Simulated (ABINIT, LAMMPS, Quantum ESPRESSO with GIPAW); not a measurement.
# Si11B4O28: 17O MQMAS, from peak positions to sites

The model is an amorphous boron-doped silica of 43 atoms, Si11B4O28, relaxed by DFT; shifts by GIPAW (PBE, against liquid water), field gradients by PAW. The triple-quantum MAS spectrum is simulated at 11.7 T (67.6 MHz, spin 5/2), sheared, with both axes in ppm so that δ_F1 = δ_iso − (10/17) δ_QIS and the centre of gravity δ_F2 = δ_iso + δ_QIS.

```tsv
ridge	atoms	δ_F1 (ppm)	δ_F2 (ppm)
1	1	124.49	75.85
2	1	106.38	42.69
3	1	101.12	17.30
4	1	100.14	39.00
5	1	98.55	36.19
6	1	98.03	36.61
7	1	97.52	16.20
8	1	96.97	33.45
9	1	88.23	15.79
10	1	87.62	5.87
11	1	86.30	10.86
12	1	83.50	10.93
13	1	71.96	17.77
14	1	70.54	-3.31
15	1	68.78	11.08
16	1	68.74	7.56
17	1	67.67	7.52
18	1	67.36	-2.15
19	1	67.13	0.37
20	1	67.13	-4.22
21	1	66.55	-2.20
22	1	64.83	-6.01
23	1	64.71	9.24
24	1	63.05	9.32
25	1	60.92	-4.05
26	1	59.20	-7.17
27	1	54.41	-21.22
28	1	53.21	-20.78
```

**Question.** Find δ_iso and P_Q for each ridge.

δ_iso = (17 δ_F1 + 10 δ_F2) / 27 and δ_QIS = (17/27)(δ_F2 − δ_F1) = −6000 (P_Q/ν0)² ppm, with P_Q = |C_Q| (1 + η²/3)^½.

```tsv
ridge	δ_iso (ppm)	P_Q (MHz)	surroundings in the model	mean bond (Å)	bridge angle (°)
1	106.5	4.83	bridging B-O-B	1.385	114
2	82.8	5.52	bridging B-O-Si	1.512	130
3	70.1	6.34	bridging B-O-Si	1.521	156
4	77.5	5.41	bridging B-O-Si	1.509	136
5	75.5	5.47	bridging B-O-Si	1.501	132
6	75.3	5.42	bridging B-O-Si	1.502	132
7	67.4	6.24	bridging B-O-Si	1.485	160
8	73.4	5.52	bridging B-O-Si	1.502	126
9	61.4	5.89	bridging Si-O-Si	1.641	147
10	57.3	6.26	bridging B-O-Si	1.482	161
11	58.4	6.01	bridging B-O-Si	1.506	127
12	56.6	5.90	bridging B-O-Si	1.501	144
13	51.9	5.09	bridging Si-O-Si	1.645	122
14	43.2	5.95	bridging Si-O-Si	1.634	174
15	47.4	5.26	bridging Si-O-Si	1.634	139
16	46.1	5.41	bridging Si-O-Si	1.645	127
17	45.4	5.37	bridging Si-O-Si	1.627	150
18	41.6	5.77	bridging Si-O-Si	1.645	149
19	42.4	5.65	bridging Si-O-Si	1.628	155
20	40.7	5.85	bridging Si-O-Si	1.620	152
21	41.1	5.74	bridging Si-O-Si	1.647	135
22	38.6	5.82	bridging Si-O-Si	1.626	164
23	44.2	5.15	bridging Si-O-Si	1.627	138
24	43.1	5.07	bridging Si-O-Si	1.630	132
25	36.9	5.58	bridging Si-O-Si	1.642	135
26	34.6	5.64	bridging Si-O-Si	1.620	151
27	26.4	6.02	bridging Si-O-Si	1.614	178
28	25.8	5.95	bridging Si-O-Si	1.626	160
```

The last columns come from the model and can't be read from the spectrum alone. By surroundings the 17O shifts are bridging B-O-B: 106.5; bridging B-O-Si: 56.6 to 82.8; bridging Si-O-Si: 25.8 to 61.4 ppm. The shares of structural units belong to this one small cell, cooled at 100 K/ps, and are not those of a real glass. In tests on quartz and corundum these datasets gave field gradients at O and Al 7 to 9 % below those of a second PAW code. The response used a single k-point, (¼, ¼, ¼). In tests on three oxide cells of about 25 atoms that left errors of 1 to 3.5 ppm on Si and Al, under 1 ppm on B, Li and H and 5 to 12 ppm on O (r.m.s., against a shifted 2×2×2 mesh); other nuclei were not tested. Spans missed by up to 10 ppm on Si and Al and by tens of ppm on O, so none are given for anions. The reference line of 17O has a scatter of 5.2 ppm. gipaw.x counted a few levels as not converged, no more than the empty bands of the run.

Wall times in the study that this comes from, which may hold more runs than are used here (PBE, Si11B4O28, 43 atoms), on shared hosts:

| program | run | k-mesh | cutoff | hardware | wall time |
| --- | --- | --- | --- | --- | --- |
| Quantum ESPRESSO's pw.x | SCF | 1×1×1 | 50 Ry | 8 MPI ranks of Arm Neoverse N1 | 2.8 min |
| Quantum ESPRESSO's gipaw.x | NMR shieldings | 1×1×1 | 50 Ry | 8 MPI ranks of Arm Neoverse N1 | 20 min |

Each time is that of one step. Some steps read the files of earlier runs, which need not all be listed here.

[Logs are printed without paths, hosts, clocks, repeated set-up lines and the standing remarks that a program may print on its own settings, such as how far it seeks lower states.]

[Hosts, paths, dates, database ids (printed as entryN), source tags and the programs' standing remarks are cut or masked in the printed files.]

[Where a shifted k mesh is named, it is that of the shielding runs; field gradients and relaxations by the unnamed code can have run on the unshifted mesh.]

[This study's Quantum ESPRESSO runs used a patched development version (8.0dev).]
